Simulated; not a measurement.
# Liquid SrI2 (135 atoms) by DFT dynamics, part 2 of 2

Aim: follow SrI2 (135 atoms) in the fluid state with forces from DFT, and read its local order and motion.

Kohn-Sham DFT, PBE+D3(BJ), PAW (set soft_2, large core), plane waves.

The cell: 45 Sr and 90 I. Sampling is at Γ alone, for a cell whose shortest periodic width is 19 Å. No spin–orbit coupling is included.

So far, density (g/cm³): step 6 (local order late in the run) 4.01.

### 7. Single point at the last frame

The last frame is solved again with fuller output, to read the electronic structure of a thermally displaced geometry.

input.yaml reads:

```yaml
crystal:
  lattice:
    - [18.5353, 0.0, 0.0]
    - [0.0, 18.5353, 0.0]
    - [0.0, 0.0, 18.5353]
  atoms:
    - { symbol: Sr, position: [0.39475, 0.18122, 0.53905] }
    - { symbol: Sr, position: [0.95213, 0.32045, 0.56025] }
    - { symbol: Sr, position: [0.62001, 0.83381, 0.92384] }
    - { symbol: Sr, position: [0.26336, 0.2945, 0.73762] }
    - { symbol: Sr, position: [0.566, 0.12836, 0.74695] }
    - { symbol: Sr, position: [0.4579, 0.57635, 0.76565] }
    - { symbol: Sr, position: [0.9772, 0.70881, 0.6909] }
    - { symbol: Sr, position: [0.99845, 0.38755, 0.05935] }
    - { symbol: Sr, position: [0.72802, 0.9091, 0.61591] }
    - { symbol: Sr, position: [0.38345, 0.22415, 0.22387] }
    - { symbol: Sr, position: [0.49247, 0.35192, 0.93347] }
    - { symbol: Sr, position: [0.9414, 0.52706, 0.36961] }
    - { symbol: Sr, position: [0.30935, 0.95859, 0.86841] }
    - { symbol: Sr, position: [0.39931, 0.88401, 0.60511] }
    - { symbol: Sr, position: [0.67956, 0.55271, 0.43704] }
    - { symbol: Sr, position: [0.94223, 0.02455, 0.3145] }
    - { symbol: Sr, position: [0.77686, 0.97086, 0.11234] }
    - { symbol: Sr, position: [0.77681, 0.61698, 0.19092] }
    - { symbol: Sr, position: [0.01916, 0.87791, 0.90342] }
    - { symbol: Sr, position: [0.68467, 0.12879, 0.52116] }
    - { symbol: Sr, position: [0.14789, 0.11794, 0.43862] }
    - { symbol: Sr, position: [0.47919, 0.70398, 0.37749] }
    - { symbol: Sr, position: [0.1201, 0.80815, 0.43104] }
    - { symbol: Sr, position: [0.91822, 0.74066, 0.04981] }
    - { symbol: Sr, position: [0.84299, 0.19911, 0.79975] }
    - { symbol: Sr, position: [0.18961, 0.57093, 0.53971] }
    - { symbol: Sr, position: [0.21172, 0.50438, 0.94543] }
    - { symbol: Sr, position: [0.20159, 0.19108, 0.98572] }
    - { symbol: Sr, position: [0.16443, 0.32338, 0.25811] }
    - { symbol: Sr, position: [0.45095, 0.97052, 0.10768] }
    - { symbol: Sr, position: [0.01292, 0.41295, 0.78536] }
    - { symbol: Sr, position: [0.27968, 0.53372, 0.21159] }
    [... 97 atom lines left out ...]
    - { symbol: I, position: [0.40366, 0.17596, 0.73032] }
    - { symbol: I, position: [0.60924, 0.45171, 0.76719] }
    - { symbol: I, position: [0.42374, 0.38251, 0.76844] }
    - { symbol: I, position: [0.21024, 0.19211, 0.58883] }
    - { symbol: I, position: [0.57216, 0.24467, 0.58963] }
    - { symbol: I, position: [0.88191, 0.92061, 0.96324] }
kpoints:
  mp_grid: { grid: [1, 1, 1] }
hamiltonian:
  xc: pbe
  pseudopotentials: { kind: paw, core: large }
  dispersion: d3bj
scf:
  occupations: { method: fermi_dirac, width: 0.078 }
output:
  forces: true
  stress: true
  populations: true
  dos:
    method: { smearing: { sigma: 0.08 } }
    de: 0.1
    projected: { site_lists: { I: [I], Sr: [Sr] } }
  eigenvalues: true
  write_density: true
  write_potential: true
  volumetric_format: npy
  elf: true
```

Started as:

```bash
> dft run input.yaml --threads 32 --pin off --max-ram 143360MiB --backend cuda --events-out ev --progress --plain --runs-dir out
```

Elapsed: 4.3 s, on 1 × NVIDIA GB200 with 32 threads of Arm Neoverse V2, shared host; peak memory 1.8 GiB; 15 s of CPU time.

That memory is the host's; the program planned up to 13.6 GiB on the GPU.

The run gave:

* free energy: -624820.6294 eV
* free energy per atom: -4628.3010 eV/atom
* SCF cycles: 10
* pressure: -0.4312 GPa
* r.m.s. force component: 0.4797 eV/Å
* longest force: 1.967 eV/Å
* Fermi energy: 4.403 eV
* gap (highest filled to lowest empty level): 2.128 eV
* spilling of the projection: 0.01115

Neighbours are counted within 4.43 Å (I-Sr), the cutoffs taken from the dynamics.

Length of the force by element and coordination:

```csv
element,coordination,atoms,mean length of the force (eV/Å),spread,least,most
I,all,90,0.715,0.381,0.0956,1.92
I,2,9,0.671,0.371,0.231,1.50
I,3,44,0.692,0.340,0.0957,1.47
I,4,32,0.753,0.420,0.196,1.92
I,5,5,0.750,0.444,0.336,1.60
Sr,all,45,0.747,0.449,0.148,1.97
Sr,5,3,0.593,0.0882,0.517,0.717
Sr,6,9,0.609,0.419,0.221,1.72
Sr,7,30,0.787,0.427,0.148,1.97
Sr,8,3,0.910,0.737,0.306,1.95
```

Löwdin charges by element and coordination (they lack the spilled electrons, 0.089 e an atom on average):

```csv
element,coordination,atoms,mean charge (e),spread,least,most
I,all,90,-0.656,0.0168,-0.694,-0.615
I,2,9,-0.665,0.0162,-0.694,-0.642
I,3,44,-0.657,0.018,-0.694,-0.620
I,4,32,-0.653,0.0154,-0.675,-0.615
I,5,5,-0.654,-,-0.661,-0.651
Sr,all,45,1.58,0.0139,1.54,1.61
Sr,5,3,1.59,0.0178,1.56,1.60
Sr,6,9,1.59,-,1.58,1.60
Sr,7,30,1.58,0.014,1.54,1.61
Sr,8,3,1.58,-,1.57,1.59
```

States in the cell by windows of 1 eV, zero at the Fermi level; some projections on atomic orbitals stand beside the total:

```csv
from (eV),to (eV),total,I p,I s
-14,-13,67.7,0.2,63.4
-13,-12,105.9,0.4,102.2
-12,-11,6.5,0.0,6.2
-11,-5,0.0,0.0,0.0
-5,-4,89.6,80.4,0.6
-4,-3,200.1,189.2,0.8
-3,-2,188.6,181.4,0.5
-2,-1,61.7,59.6,0.2
-1,0,0.3,0.3,0.0
0,1,0.2,0.0,0.0
1,2,44.4,2.0,0.9
```

The curve was stored every 0.100 eV, coarse against its broadening of 0.08 eV, so these counts are rough.

Between -26 and -14 eV lie 270 more states.

The stored curve holds about 990 of the 1080 electrons; the rest, give or take the few that broadening carries across the Fermi level, lie in deeper levels below its range.

Not all projections were asked for or kept, so they needn't add up to the total.

The levels nearest the highest filled one (over half full), pooled over k-points and spins:

```csv
level less the highest filled one (eV),occupation
-0.372,2
-0.322,2
-0.27,2
-0.254,2
-0.166,2
0,2
2.13,0
2.36,0
2.53,0
2.57,0
2.65,0
2.69,0
```

Mean Löwdin charges: I -0.66, Sr +1.58 e (they miss 1.1 % of the electrons, so they add up to more than the cell's charge).

The surroundings of I76, which has 5 bonded neighbours where the commonest count for I is 3, nearest first, numbered as they follow in the input and with coordinates relative to it.

```csv
atom,x,y,z,distance (Å),bonds,Löwdin charge (e),Fx,Fy,Fz (eV/Å)
I76,0.00,0.00,0.00,0.00,5,-0.65,-0.36,-0.26,-0.61
Sr44,-1.80,-2.48,-1.15,3.27,7,1.58,1.07,0.07,0.26
I46,0.94,2.92,1.79,3.55,3,-0.65,0.30,0.36,0.83
Sr22,-0.94,1.40,-3.25,3.66,7,1.60,0.30,-0.13,0.08
Sr15,2.77,-1.40,-2.15,3.78,8,1.59,-0.09,1.68,0.98
I48,3.70,-1.16,1.10,4.03,3,-0.66,0.28,-0.51,-0.18
I57,1.05,-3.65,-1.53,4.10,2,-0.66,-0.15,-1.46,0.28
Sr6,-1.34,-0.96,3.94,4.27,7,1.59,-0.15,-0.26,-0.64
Sr45,2.96,0.87,3.18,4.43,7,1.57,0.15,0.71,0.26
I99,-3.55,-2.03,1.71,4.44,3,-0.65,-0.06,0.87,-0.38
I105,-3.68,-0.68,-2.47,4.49,4,-0.65,-1.30,0.55,-0.63
I63,2.16,3.79,-1.53,4.62,3,-0.66,0.52,0.06,-0.10
I129,-0.35,-1.51,-4.45,4.71,4,-0.67,0.14,-0.55,-0.07
```

The column of bonds counts only the pairs I-Sr within 4.43 Å; other neighbours, such as metal atoms beside each other in a compound, aren't counted, and periodic images can show an atom twice.

### 8. Outcome

* mean temperature, second half (liquid at 900 K): 901.6 K
* temperature swing, second half (liquid at 900 K): 68.42 K
* mean pressure, second half (liquid at 900 K): -0.0345 GPa
* slope of the conserved energy against time, by least squares (liquid at 900 K): -0.0009 meV/atom/ps
* free energy per atom: -4628.3010 eV/atom
* pressure: -0.4312 GPa
* r.m.s. force component: 0.4797 eV/Å
* gap (highest filled to lowest empty level): 2.128 eV
* wall time of the 5 DFT runs: 22 min

In words: Melting at 1350 K: by the end of the lags followed (0.32 ps), the least mobile element has a mean square displacement of 0.71 Å², too little over such short lags to show that the memory of the start is lost. Liquid at 900 K: by the end of the lags followed (1.53 ps), the least mobile element has a mean square displacement of 2.3 Å². Liquid at 900 K: the slope of the later half of the mean square displacement gives diffusion coefficients of about 2.2e-5 cm²/s (I); over so short a run these are rough. Liquid at 900 K: by these cutoffs 49 % of I atoms have 3 and 67 % of Sr atoms have 7 bonded neighbours. Between filled and empty levels lie 2.13 eV (at Γ alone); a semilocal functional tends to put such gaps too low. In a disordered cell it changes from sample to sample and from frame to frame.

Caveats: The pressure of a single frame lacks the kinetic term, about 0.26 GPa here.

[Logs are printed without paths, hosts, clocks, repeated set-up lines and the standing remarks that a program may print on its own settings, such as how far it seeks lower states.]

[Hosts, paths, dates, database ids (printed as entryN), source tags and the programs' standing remarks are cut or masked in the printed files.]
